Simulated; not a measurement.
Computed results, one entry a study.

**The 1T-PtSe2 bilayer (AA) between two gates**

The cell holds 6 atoms: 4 Se and 2 Pt. Cell: a = 3.735 Å, b = 3.735 Å, c = 45.181 Å, α = 90.0°, β = 90.0°, γ = 120.0°. Regions: layer 1: 1T-PtSe2, 3 atoms (2 Se and 1 Pt); layer 2: 1T-PtSe2, 3 atoms (2 Se and 1 Pt). Vacuum lies along c.

```xyz
6
Lattice="3.7350 0.0000 0.0000 -1.8675 3.2346 0.0000 0.0000 0.0000 45.1813" Properties=species:S:1:pos:R:3
Se    1.8675    1.0782   18.8000
Pt    0.0000    0.0000   20.1211
Se    0.0000    2.1564   21.4096
Se    1.8675    1.0782   23.7717
Pt    0.0000    0.0000   25.0601
Se    0.0000    2.1564   26.3813
```

- method: plane-wave DFT, PBE-D3(BJ), built-in PAW (and 2 further levels or steps)
- program: unnamed code
- settings of one run: cutoff 420 eV, 24×24×1 k-mesh, Fermi-Dirac occupations, smearing width 0.02585 eV, 2 layers, stack 1T-PtSe2 bilayer (AA), gates two, opposite, displacement field 0, PAW set soft 2, distance from the layer to a gate 5 Å
- cost: 9 runs, 30 min in all on 4 threads of AMD EPYC (Zen 3), shared host (the runs of this entry)
- notes: The program’s warnings: xc potential rough in thin density. Spin-orbit coupling is left out, which matters for the bands of elements this heavy.
- gap with uncharged gates: 0.224 eV
- electrostatic distance between the gates: 7.98 Å
- geometric distance between the gates: 17.6 Å
- gap at 3.62 V/nm: 0.223 eV

The gap goes from 0.22 to 0.22 eV at 3.6 V/nm. The layers screen the field: the voltage is that of a vacuum gap 9.6 Å narrower than the real distance.

[Logs are printed without paths, hosts, clocks, repeated set-up lines and the standing remarks that a program may print on its own settings, such as how far it seeks lower states.]

[Hosts, paths, dates, database ids (printed as entryN), source tags and the programs' standing remarks are cut or masked in the printed files.]

[Maps of the electrostatic potential energy from the program leave out the sawtooth potential of an applied field or a dipole correction, so their vacuum need not be flat; planar profiles and work functions include it.]
